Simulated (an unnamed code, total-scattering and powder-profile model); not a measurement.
**What does this PDF say?**

The sample is crystalline Zn3Pb. G(r) = 4πr[ρ(r) − ρ₀] is calculated in real space: each pair gives a Gaussian of variance (Ui + Uj)(1 − δ₂/r² + Qbroad²r²) and weight bi bj/⟨b⟩², damped by exp(−(Qdamp r)²/2) and cut at Qmax. Settings: neutron weights, Uiso Pb 0.0076, Zn 0.0099 Å², Qmax 30 Å⁻¹, Qdamp 0.01 Å⁻¹, Qbroad 0.017 Å⁻¹, δ₂ 2.5 Å², r up to 10.0 Å.

r in Å, G in Å⁻²: 0.90 -0.6, 1.00 -0.6, 1.10 -0.7, 1.20 -0.8, 1.30 -0.8, 1.40 -0.9, 1.50 -0.9, 1.60 -1.0, 1.70 -1.1, 1.80 -1.1, 1.90 -1.2, 2.00 -1.3, 2.10 -1.3, 2.20 -1.4, 2.30 -1.4, 2.40 -1.0, 2.50 0.3, 2.60 2.0, 2.70 1.9, 2.80 0.6, 2.90 0.4, 3.00 1.9, 3.10 2.5, 3.20 1.9, 3.30 2.0, 3.40 1.1, 3.50 -0.8, 3.60 -1.6, 3.70 -1.3, 3.80 -0.8, 3.90 -0.8, 4.00 -1.0, 4.10 -0.7, 4.20 -0.1, 4.30 0.3, 4.40 -0.1, 4.50 -1.1, 4.60 -1.5, 4.70 -1.4, 4.80 -1.5, 4.90 -1.5, 5.00 -1.0, 5.10 0.7, 5.20 3.9, 5.30 5.7, 5.40 3.9, 5.50 1.0, 5.60 0.4, 5.70 0.9, 5.80 0.3, 5.90 -1.4, 6.00 -2.4, 6.10 -2.8, 6.20 -3.1, 6.30 -3.0, 6.40 -2.2, 6.50 -0.4, 6.60 1.2, 6.70 1.1, 6.80 -0.2, 6.90 -1.0, 7.00 -0.5, 7.10 0.9, 7.20 2.5, 7.30 3.0, 7.40 1.6, 7.50 -0.7, 7.60 -1.3, 7.70 0.5, 7.80 3.4, 7.90 3.7, 8.00 0.9, 8.10 -1.2, 8.20 -1.2, 8.30 -0.8, 8.40 -1.3, 8.50 -2.2, 8.60 -2.8, 8.70 -2.5, 8.80 -1.1, 8.90 0.7, 9.00 0.9, 9.10 -0.1, 9.20 0.1, 9.30 1.3, 9.40 1.9, 9.50 0.9, 9.60 -1.0, 9.70 -2.1, 9.80 -1.1, 9.90 0.6, 10.00 1.1

**Question.** Assign the peaks at low r and give the coordination.

| maximum (Å) | G (Å⁻²) | heaviest pairs near it |
| --- | --- | --- |
| 2.65 | 2.2 | Zn–Zn 2.616 to 2.745 Å, 6 per Zn on average |
| 3.08 | 2.6 | Pb–Zn 3.062 Å, 6 per Pb on average |

Weights bi bj/⟨b⟩² an atom pair: Pb–Pb 2.02, Pb–Zn 1.22, Zn–Zn 0.74.

Below the shortest distance G follows −4πρ₀r with ρ₀ = 0.0504 Å⁻³, a slope of -0.634 Å⁻³. The cut at Qmax adds ripples of period 2π/Qmax = 0.21 Å.

The structure:

Space group P6_3/mmc (no. 194), a = 6.6349 Å, c = 4.1623 Å.

| site | atom | x | y | z |
| --- | --- | --- | --- | --- |
| 2d | Pb | 1/3 | 2/3 | 3/4 |
| 6h | Zn | 0.1379 | 0.2758 | 1/4 |

A made-up structure: cell and coordinates come from a r2SCAN relaxation of a made-up starting structure.

Run time: 61 s on 4 threads of AMD EPYC 7R13 (Zen 3), shared host (unnamed code, cell relaxation, r2SCAN, Zn3Pb, 8 atoms, k-mesh 5×5×6, cutoff 500 eV).

[A formula made up here can match a known compound.]
